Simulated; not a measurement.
# Sc chain started as a dimerised line: one chain at several levels of theory

How many channels does the Sc chain started as a dimerised line carry, and how sure is the answer?

Program: an electronic-structure code. Level of theory: DFT PBE, plane waves, PAW; relaxation of a chain's period, in the first sound run; inputs show where later runs differ. Results are calculated unless marked as measured.

### 1. The starting structure

The cell holds 2 atoms: 2 Sc. Its edges and angles: a = 7.500 Å, b = 7.500 Å, c = 6.460 Å, α = 90.0°, β = 90.0°, γ = 90.0°. Vacuum lies along a and b. The structure's axis is c.

### 2. Relaxation of atoms and period, level PBE, cutoff 420 eV

Band widths follow the bond lengths, so the chain is relaxed first. The atoms and the third cell vector are free; the box across stays fixed as vacuum. Moments are seeded so that a magnetic state can form if it lies lower. A Fermi-Dirac smearing is set since the result may be a metal. The pressure printed is a third of the stress's trace over the whole box, vacuum included; only the stress along the axis is relaxed.

File input.yaml:

```yaml
crystal:
  lattice:
    - [7.5, 0.0, 0.0]
    - [0.0, 7.5, 0.0]
    - [0.0, 0.0, 6.46]
  atoms:
    - { symbol: Sc, position: [0.5, 0.5, 0.0], spin: 1.0 }
    - { symbol: Sc, position: [0.5, 0.5, 0.45], spin: 1.0 }
magnetization:
  spin_polarized: true
kpoints:
  mp_grid: { grid: [1, 1, 13] }
scf:
  occupations: { method: fermi_dirac, width: 0.05 }
hamiltonian:
  xc: pbe
relax:
  cell: { fix: [a, b, alpha, beta, gamma] }
  max_steps: 60
```

Command:

```sh
dft run input.yaml --threads 4 --pin off --max-ram 8192MiB --backend cpu --events-out ev --progress --plain --runs-dir out
```

Numbers of over 12 decimals in the logs are rounded to 6 here.

Output:

```text
Engine: dft, aarch64-unknown-linux-gnu
Pseudopotentials: kind: paw
Pseudopotential: Sc, paw, valence charge 11, recommended cutoff 420 eV (normal), Sc.paw
Functional definition: PBE
  parameter kappa = 0.804
  parameter beta = 0.066725
  exchange = pbe_x(kappa = kappa, mu = beta*pi^2/3)
  correlation = pbe_c(beta = beta)
Crystal: 2 atoms, lattice volume = 363.375 Å³
Basis set: ecut = 420 eV, 7069 PW (Γ), exchange–correlation on 108×108×90 points (8 copies of the dense FFT grid, shifted against one another)
Bands: 16, of which v1, the nominal top of the filled ones, is band 11 counted from 1 (10 counted from 0)
Symmetry: 16 space group operations
Space group: P4/mmm (ITA 123), of the structure as read, at distance tolerance 7.1e-5 Å
Magnetic group: BNS 123.339 (UNI 999), of the structure as read, at distance tolerance 7.1e-5 Å
k-points: 7 of 13
Non-local potential: Sc, projectors of the file, l = 0: 3, l = 1: 2, l = 2: 3, l = 3: 1
PAW form: soft (Blöchl's): semilocal exchange-correlation on the pseudo side does not see the compensation charge
PAW one-centre angular grid: Sc, 590 points (default); XC on 64 Gauss nodes
Initial density: superposition of atomic densities (neutral atoms: chi_scale 0, normalization atom)
Starting moments: Σ|m| = 2 μB on 2 of 2 sites
Initial wavefunctions: pseudopotential atomic-orbital guess
Functional: x = pbe(κ = 0.804, μ = 0.219515), c = pbe(β = 0.066725)
SCF iter   1: F=—  HF=-4265.552632 eV  |F-HF|=—  |Δ(HF+E_count)|=         —  Δρ=1.46e-2 (↑1.46e-2 ↓5.03e-3)  dr2=2.42e0  dr2_m=1.18e-1  M=2.727 μB ∫|m|=2.727 μB  β_m=0.30  ethr=3.10e-3  ⟨swp⟩=5.6  Hψ=1086  notcnv=0
Mixer restart at iter 1: flushing history
preconditioner: auto → LDOS  [metal: Δε(μ)=0.082 eV  Ē_g=1.545 eV  σ=0.050 eV  W_gap=0.38  n_scr=30 (ndim 8)  ℏωp=4.8 eV  f_vac=0.511  D(μ)=5.91/eV (n_scr^D=30)]
spin=Collinear: LDOS preconditioning applied to the charge; magnetization (m = ρ↑ − ρ↓) channel mixes plain (no charge-response kernel on spin).
SCF iter   2: F=—  HF=-4265.588718 eV  |F-HF|=—  |Δ(HF+E_count)|=   3.61e-2  Δρ=1.05e-2 (↑1.05e-2 ↓3.07e-3)  dr2=1.16e0  dr2_m=7.90e-2  M=2.927 μB ∫|m|=2.927 μB  β_m=0.62  ethr=3.10e-3  ⟨swp⟩=2.1  Hψ=374  notcnv=0
SCF iter   3: F=—  HF=-4265.816951 eV  |F-HF|=—  |Δ(HF+E_count)|=   2.28e-1  Δρ=1.56e-3 (↑1.56e-3 ↓1.28e-3)  dr2=1.82e-2  dr2_m=2.78e-3  M=3.199 μB ∫|m|=3.199 μB  β_m=0.67  ethr=3.10e-3  ⟨swp⟩=5.5  Hψ=1668  notcnv=0
automatic band count: the SCF goes on with 20 bands, as 16 were too few: the levels above may hold too much charge
SCF iter   4: F=—  HF=-4265.846745 eV  |F-HF|=—  |Δ(HF+E_count)|=         —  Δρ=8.17e-4 (↑8.17e-4 ↓4.26e-4)  dr2=4.95e-3  dr2_m=6.87e-4  M=3.251 μB ∫|m|=3.251 μB  β_m=0.67  ethr=8.27e-5  ⟨swp⟩=2.0  Hψ=560  notcnv=0
Mixer restart at iter 4: flushing history
SCF iter   5: F=—  HF=-4265.852049 eV  |F-HF|=—  |Δ(HF+E_count)|=   5.30e-3  Δρ=4.74e-4 (↑4.74e-4 ↓2.31e-4)  dr2=1.67e-3  dr2_m=2.08e-4  M=3.285 μB ∫|m|=3.285 μB  β_m=0.84  ethr=2.25e-5  ⟨swp⟩=2.0  Hψ=394  notcnv=0
SCF iter   6: F=—  HF=-4265.854994 eV  |F-HF|=—  |Δ(HF+E_count)|=   2.95e-3  Δρ=1.54e-4 (↑1.54e-4 ↓5.30e-5)  dr2=7.50e-5  dr2_m=2.40e-5  M=3.322 μB ∫|m|=3.322 μB  β_m=0.92  ethr=7.59e-6  ⟨swp⟩=2.6  Hψ=511  notcnv=0
SCF iter   7: F=—  HF=-4265.855158 eV  |F-HF|=—  |Δ(HF+E_count)|=   1.63e-4  Δρ=8.16e-5 (↑8.16e-5 ↓3.64e-5)  dr2=2.40e-5  dr2_m=7.22e-6  M=3.328 μB ∫|m|=3.328 μB  β_m=0.96  ethr=3.41e-7  ⟨swp⟩=2.0  Hψ=429  notcnv=0
SCF iter   8: F=—  HF=-4265.855191 eV  |F-HF|=—  |Δ(HF+E_count)|=   3.36e-5  Δρ=3.90e-5 (↑3.90e-5 ↓2.37e-5)  dr2=1.20e-5  dr2_m=1.44e-6  M=3.328 μB ∫|m|=3.328 μB  β_m=0.92  ethr=1.09e-7  ⟨swp⟩=2.0  Hψ=422  notcnv=0
SCF iter   9: F=—  HF=-4265.855193 eV  |F-HF|=—  |Δ(HF+E_count)|=   1.68e-6  Δρ=1.18e-5 (↑1.18e-5 ↓4.26e-6)  dr2=7.61e-7  dr2_m=1.19e-7  M=3.328 μB ∫|m|=3.328 μB  β_m=0.85  ethr=5.46e-8  ⟨swp⟩=2.0  Hψ=419  notcnv=0
SCF iter  10: F=—  HF=-4265.855193 eV  |F-HF|=—  |Δ(HF+E_count)|=   2.16e-8  Δρ=1.30e-6 (↑1.30e-6 ↓8.83e-7)  dr2=1.51e-8  dr2_m=1.98e-9  M=3.328 μB ∫|m|=3.328 μB  β_m=0.93  ethr=3.46e-9  ⟨swp⟩=2.6  Hψ=415  notcnv=0
SCF iter  11: F=-4265.855193 eV  HF=-4265.855193 eV  |F-HF|=2.32e-9  |Δ(HF+E_count)|=   5.25e-8  Δρ=6.86e-7 (↑6.86e-7 ↓2.72e-7)  dr2=3.18e-9  dr2_m=2.93e-10  M=3.328 μB ∫|m|=3.328 μB  ethr=6.85e-11  ⟨swp⟩=1.9  Hψ=795  notcnv=0
SCF 1 converged in 11 iterations: F = -4265.855193 eV  dr2 = 3.18e-9
  greatest PAW one-centre occupation: 0.998 electrons in one spin orbital (limit 2), on the Sc atom at site 1 (counted from 0), in its partial waves of l = 0
relax step   1: F+E_penalty+E_count = -4265.85519312 eV  Δ(F+E_penalty+E_count) = +0.000e0 eV  max|allowed force component| = 5.045e-1 eV/Å  Δτ_max = 0.0000 Å  P = -0.722 GPa  Ω = 363.375 Å³  fix = [a, b, alpha, beta, gamma]  reactions: a -0.405, b -0.405 GPa  (11 SCF iters, dr2 threshold 1.00e-7 eV, accepted)
Crystal: 2 atoms, lattice volume = 354.931 Å³
Basis set: ecut = 420 eV, 6941 PW (Γ), exchange–correlation on 108×108×90 points (8 copies of the dense FFT grid, shifted against one another)
Bands: 20, of which v1, the nominal top of the filled ones, is band 11 counted from 1 (10 counted from 0)
Initial density: handed on by an earlier stage of this run
Starting moments: Σ|m| = 2 μB on 2 of 2 sites; this step starts from the density that it was given
Initial wavefunctions: those handed on with the density
iter 1 solved again at ethr=4.39e-5 eV; its pass at ethr=3.10e-3 eV (dr2=9.66e-3 eV) is discarded
SCF iter   1: F=—  HF=-4265.927898 eV  |F-HF|=—  |Δ(HF+E_count)|=         —  Δρ=1.51e-3 (↑1.51e-3 ↓3.01e-4)  dr2=9.85e-3  dr2_m=2.17e-3  M=3.334 μB ∫|m|=3.334 μB  β_m=0.65  ethr=4.39e-5  ⟨swp⟩=1.0  Hψ=1590  notcnv=0
preconditioner: auto → LDOS  [metal: Δε(μ)=0.051 eV  Ē_g=1.910 eV  σ=0.050 eV  W_gap=0.24  n_scr=10 (ndim 8)  ℏωp=4.8 eV  f_vac=0.519  D(μ)=5.15/eV (n_scr^D=26)]
spin=Collinear: LDOS preconditioning applied to the charge; magnetization (m = ρ↑ − ρ↓) channel mixes plain (no charge-response kernel on spin).
SCF iter   2: F=—  HF=-4265.931133 eV  |F-HF|=—  |Δ(HF+E_count)|=   3.23e-3  Δρ=5.56e-4 (↑5.56e-4 ↓2.30e-4)  dr2=6.11e-4  dr2_m=4.22e-4  M=3.358 μB ∫|m|=3.358 μB  β_m=0.57  ethr=4.39e-5  ⟨swp⟩=2.0  Hψ=436  notcnv=0
SCF iter   3: F=—  HF=-4265.932150 eV  |F-HF|=—  |Δ(HF+E_count)|=   1.02e-3  Δρ=2.10e-4 (↑2.10e-4 ↓1.66e-4)  dr2=1.36e-4  dr2_m=8.73e-5  M=3.369 μB ∫|m|=3.369 μB  β_m=0.77  ethr=2.78e-6  ⟨swp⟩=2.6  Hψ=404  notcnv=0
[...]
SCF iter   5: F=—  HF=-4265.971034 eV  |F-HF|=—  |Δ(HF+E_count)|=   1.28e-4  Δρ=4.10e-5 (↑4.10e-5 ↓1.65e-5)  dr2=7.65e-6  dr2_m=1.86e-6  M=3.427 μB ∫|m|=3.431 μB  β_m=0.89  ethr=9.61e-8  ⟨swp⟩=2.3  Hψ=468  notcnv=0
SCF iter   6: F=—  HF=-4265.971043 eV  |F-HF|=—  |Δ(HF+E_count)|=   9.27e-6  Δρ=1.65e-5 (↑1.65e-5 ↓1.49e-5)  dr2=2.54e-6  dr2_m=2.97e-7  M=3.428 μB ∫|m|=3.432 μB  β_m=0.89  ethr=3.48e-8  ⟨swp⟩=2.0  Hψ=419  notcnv=0
SCF iter   7: F=—  HF=-4265.971044 eV  |F-HF|=—  |Δ(HF+E_count)|=   1.24e-6  Δρ=8.06e-6 (↑8.06e-6 ↓3.97e-6)  dr2=5.15e-7  dr2_m=6.36e-8  M=3.428 μB ∫|m|=3.433 μB  β_m=0.94  ethr=1.16e-8  ⟨swp⟩=2.0  Hψ=375  notcnv=0
SCF iter   8: F=—  HF=-4265.971045 eV  |F-HF|=—  |Δ(HF+E_count)|=   5.93e-7  Δρ=5.58e-6 (↑5.58e-6 ↓1.85e-6)  dr2=1.54e-7  dr2_m=1.91e-8  M=3.428 μB ∫|m|=3.433 μB  β_m=0.86  ethr=2.34e-9  ⟨swp⟩=2.5  Hψ=396  notcnv=0
SCF iter   9: F=-4265.971045 eV  HF=-4265.971045 eV  |F-HF|=1.67e-10  |Δ(HF+E_count)|=   8.07e-8  Δρ=9.88e-7 (↑9.88e-7 ↓3.22e-7)  dr2=5.58e-9  dr2_m=6.66e-10  M=3.428 μB ∫|m|=3.433 μB  ethr=7.01e-10  ⟨swp⟩=2.0  Hψ=908  notcnv=0
SCF 3 converged in 9 iterations: F = -4265.971045 eV  dr2 = 5.58e-9
relax step   3: F+E_penalty+E_count = -4265.97104514 eV  Δ(F+E_penalty+E_count) = -3.859e-2 eV  max|allowed force component| = 6.020e-1 eV/Å  Δτ_max = 0.1018 Å  P = -0.108 GPa  Ω = 337.569 Å³  energy of the carried Pulay correction = +7.882e-4 eV  fix = [a, b, alpha, beta, gamma]  reactions: a -0.439, b -0.439 GPa  (9 SCF iters, dr2 threshold 2.00e-7 eV, accepted)
[...]
relax step   4: F+E_penalty+E_count = -4265.97867797 eV  Δ(F+E_penalty+E_count) = -7.633e-3 eV  max|allowed force component| = 3.475e-1 eV/Å  Δτ_max = 0.1284 Å  P = -0.280 GPa  Ω = 334.008 Å³  energy of the carried Pulay correction = +9.049e-4 eV  fix = [a, b, alpha, beta, gamma]  reactions: a -0.435, b -0.435 GPa  (8 SCF iters, dr2 threshold 2.00e-7 eV, accepted)
[...]
relax step   5: F+E_penalty+E_count = -4266.00267015 eV  Δ(F+E_penalty+E_count) = -2.399e-2 eV  max|allowed force component| = 1.131e-1 eV/Å  Δτ_max = 0.0570 Å  P = -0.313 GPa  Ω = 339.341 Å³  energy of the carried Pulay correction = +7.309e-4 eV  fix = [a, b, alpha, beta, gamma]  reactions: a -0.431, b -0.431 GPa  (8 SCF iters, dr2 threshold 2.00e-7 eV, accepted)
[...]
relax step   6: F+E_penalty+E_count = -4266.00427077 eV  Δ(F+E_penalty+E_count) = -1.601e-3 eV  max|allowed force component| = 2.270e-3 eV/Å  Δτ_max = 0.0139 Å  P = -0.280 GPa  Ω = 339.036 Å³  energy of the carried Pulay correction = +7.407e-4 eV  fix = [a, b, alpha, beta, gamma]  reactions: a -0.432, b -0.432 GPa  (7 SCF iters, dr2 threshold 2.00e-7 eV, accepted)
[...]
relax step   7: F+E_penalty+E_count = -4266.00429824 eV  Δ(F+E_penalty+E_count) = -2.746e-5 eV  max|allowed force component| = 3.534e-5 eV/Å  Δτ_max = 0.0017 Å  P = -0.288 GPa  Ω = 339.561 Å³  energy of the carried Pulay correction = +7.238e-4 eV  fix = [a, b, alpha, beta, gamma]  reactions: a -0.432, b -0.432 GPa  (8 SCF iters, accepted)
Initial wavefunctions: pseudopotential atomic-orbital guess (no wavefunctions were taken with the density)
iter 1 solved again at ethr=1.59e-7 eV; its pass at ethr=3.10e-3 eV (dr2=3.49e-5 eV) is discarded
SCF iter   1: F=—  HF=-4266.003859 eV  |F-HF|=—  |Δ(HF+E_count)|=         —  Δρ=2.27e-5 (↑1.79e-5 ↓2.27e-5)  dr2=6.97e-7  dr2_m=7.05e-8  M=3.405 μB ∫|m|=3.405 μB  β_m=0.65  ethr=1.59e-7  ⟨swp⟩=3.2  Hψ=2033  notcnv=0
preconditioner: auto → LDOS  [metal: Δε(μ)=0.025 eV  Ē_g=2.033 eV  σ=0.050 eV  W_gap=0.12  n_scr=10 (ndim 8)  ℏωp=4.9 eV  f_vac=0.524  D(μ)=4.26/eV (n_scr^D=18)]
spin=Collinear: LDOS preconditioning applied to the charge; magnetization (m = ρ↑ − ρ↓) channel mixes plain (no charge-response kernel on spin).
SCF iter   2: F=—  HF=-4266.003738 eV  |F-HF|=—  |Δ(HF+E_count)|=   1.21e-4  Δρ=7.97e-6 (↑6.66e-6 ↓7.97e-6)  dr2=1.72e-7  dr2_m=9.17e-9  M=3.405 μB ∫|m|=3.406 μB  β_m=0.59  ethr=3.17e-9  ⟨swp⟩=2.7  Hψ=443  notcnv=0
SCF iter   3: F=—  HF=-4266.003738 eV  |F-HF|=—  |Δ(HF+E_count)|=   1.56e-7  Δρ=2.03e-6 (↑1.32e-6 ↓2.03e-6)  dr2=1.46e-8  dr2_m=1.92e-9  M=3.406 μB ∫|m|=3.406 μB  β_m=0.68  ethr=7.81e-10  ⟨swp⟩=2.0  Hψ=314  notcnv=0
SCF iter   4: F=—  HF=-4266.003738 eV  |F-HF|=—  |Δ(HF+E_count)|=   1.91e-8  Δρ=4.24e-7 (↑4.24e-7 ↓4.15e-7)  dr2=7.98e-10  dr2_m=3.62e-10  M=3.406 μB ∫|m|=3.406 μB  β_m=0.84  ethr=6.66e-11  ⟨swp⟩=2.2  Hψ=366  notcnv=0
SCF iter   5: F=—  HF=-4266.003738 eV  |F-HF|=—  |Δ(HF+E_count)|=   1.23e-8  Δρ=1.12e-7 (↑1.12e-7 ↓9.62e-8)  dr2=1.09e-10  dr2_m=1.29e-11  M=3.406 μB ∫|m|=3.406 μB  β_m=0.76  ethr=3.63e-12  ⟨swp⟩=2.4  Hψ=459  notcnv=0
SCF iter   6: F=-4266.003738 eV  HF=-4266.003738 eV  |F-HF|=4.73e-11  |Δ(HF+E_count)|=  8.37e-11  Δρ=5.46e-8 (↑5.46e-8 ↓3.88e-8)  dr2=1.18e-11  dr2_m=4.70e-12  M=3.406 μB ∫|m|=3.406 μB  ethr=1.00e-12  ⟨swp⟩=3.7  Hψ=1115  notcnv=0
SCF 8 converged in 6 iterations: F = -4266.003738 eV  dr2 = 1.18e-11
relax step   8: F+E_penalty+E_count = -4266.00373815 eV  Δ(F+E_penalty+E_count) = +5.601e-4 eV  max|allowed force component| = 3.173e-4 eV/Å  Δτ_max = 0.0000 Å  P = -0.288 GPa  Ω = 339.561 Å³  fix = [a, b, alpha, beta, gamma]  reactions: a -0.431, b -0.431 GPa  stress off target by 1.31e-3 GPa on what of the cell is left free  SCF on the basis re-selected at this cell (its energy is not comparable with the rows above)  (6 SCF iters)
basis re-selected at this cell: Δ(F+E_penalty+E_count) = +5.601e-4 eV, ΔP = -0.000 GPa vs the last step (what re-selecting the basis moved, of the pressure what is left beyond the Pulay correction that the steps carried, after the strain that the cell walked since its last selection, with what the two solves' SCF thresholds leave and, on support functions, any second-order correction that the steps lacked; it is no m [...]
SCF converged after 6 iterations
Magnetization: 3.4055 μB (12.7028 up, 9.2972 down)
Absolute magnetization: 3.4056 μB (∫|ρ↑−ρ↓|, with the PAW one-centre terms)
Spin contamination: 0.0265 ħ² per cell (⟨S²⟩ above its minimum at these occupations)
Per-site moments (μB) at R_I (Å): [(0.970926, 1.072135), (0.970926, 1.072135)]
Free energy (F): -4266.003738 eV
Harris-Foulkes:  -4266.003738 eV  (|F-HF|=4.73e-11)
Internal energy: -4265.968216 eV  (E = F + TS)
E sigma→0 (E₀):  -4265.985977 eV
Entropy (-TS):   -0.035522 eV (-17.761 meV/atom)
Fermi energy:    -1.008222 eV
--- Per-component energies (eV) ---
  E_band       = -576.941081
  E_kinetic    = 518.013728
  E_local      = -3757.456495  (includes V_loc(G=0)·N_el)
  E_nonlocal   = 175.108990
  E_hartree    = 1487.515791
  E_xc         = -202.994222
  E_vxc        = -250.703895  (∫ρ·V_xc dr)
  E_paw        = -1914.065233  (= ΣΔE_a)
  E_vpaw       = -236.934909  (= ΣTr[D̂ρ^β])
  E_aug_tail   = 0.000020  (compensation charges beyond the density's cutoff)
  E_ewald      = -572.090793
  E_smearing   = -0.035522  (= −TS)
  E_closure    = -0.000000  (closes the sum)
  Σ components = -4266.003738   (vs F -4266.003738, Δ=0.00e0)
--- Forces (eV/Å), atoms counted from 1 ---
  atom   1  Sc    -0.00000000     0.00000000    -0.00031727
  atom   2  Sc    -0.00000000     0.00000000     0.00031727
  max |Σ_I F_I| component: 1.62e-27 eV/Å
--- Stress (GPa, compression-positive) ---
       -0.431297       0.000000       0.000000
        0.000000      -0.431297       0.000000
        0.000000       0.000000      -0.001309
  P = ⅓ Tr σ = -0.2880 GPa (-2.880 kbar)
--- Relaxed structure (7 steps of the walk, 7 accepted, 1 SCFs on fresh bases) ---
  F+E_penalty+E_count = -4266.00373815 eV   max|allowed force component| = 3.173e-4 eV/Å   (the final SCF, on the basis selected at the relaxed cell)
  cell:  # Å, volume = 339.5612 Å³
    - [7.5, 0.0, 0.0]
    - [0.0, 7.5, 0.0]
    - [0.0, 0.0, 6.036643]
  atoms:
    - { symbol: Sc, position: [0.5, 0.5, 0.00972172] }
    - { symbol: Sc, position: [0.5, 0.5, 0.440278] }
```

Elapsed: 14 s, on 4 threads of Arm Neoverse V2, shared host; peak memory 0.64 GiB; 51 s of CPU time.

Step by step:

```
step  energy less that of the first step (eV)  largest force component (eV/Å)  pressure (GPa)  volume (Å³)
   1                                   0.0000                          0.5045           -0.72       363.37
   2                                  -0.0773                          0.4070           -0.60       354.93
   3                                  -0.1159                          0.6020           -0.11       337.57
   4                                  -0.1235                          0.3475           -0.28       334.01
   5                                  -0.1475                          0.1131           -0.31       339.34
   6                                  -0.1491                          0.0023           -0.28       339.04
   7                                  -0.1491                          0.0000           -0.29       339.56
  8*                                  -0.1485                          0.0003           -0.29       339.56
```

Relaxation steps marked * repeat the geometry before them on a plane-wave basis chosen anew for their cell, so energy and pressure can jump there.

The run keeps the 16 symmetry operations that it works with, so distortions that break them were not tested.

```
cell as run  before  after  change
      c (Å)   6.460  6.037  -6.6 %
```

The atoms that moved most (Å, along periodic axes as changes of fractional coordinates times the final cell, across vacuum about the mean position):

```
atom     dx     dy      dz  length
 Sc1  0.000  0.000   0.059   0.059
 Sc2  0.000  0.000  -0.059   0.059
```

The relaxed structure:

```xyz
2
Lattice="7.5000 0.0000 0.0000 0.0000 7.5000 0.0000 0.0000 0.0000 6.0366" Properties=species:S:1:pos:R:3
Sc    3.7500    3.7500    0.0587
Sc    3.7500    3.7500    2.6578
```

Numbers from this step:

| Item | Value |
| --- | --- |
| energy at zero smearing | -4265.9860 eV |
| total moment | 3.406 μB |
| absolute moment | 3.406 μB |
| cell length along the wire | 6.037 Å |

Site moment by atom:

```
atom  site moment (μB)
 Sc1             0.971
 Sc2             0.971
```

The cell's length comes to 6.037 Å with an absolute moment of 3.41 μB a cell.

(Continued in part 2 of 4.)

[Logs are printed without paths, hosts, clocks, repeated set-up lines and the standing remarks that a program may print on its own settings, such as how far it seeks lower states.]

[Hosts, paths, dates, database ids (printed as entryN), source tags and the programs' standing remarks are cut or masked in the printed files.]
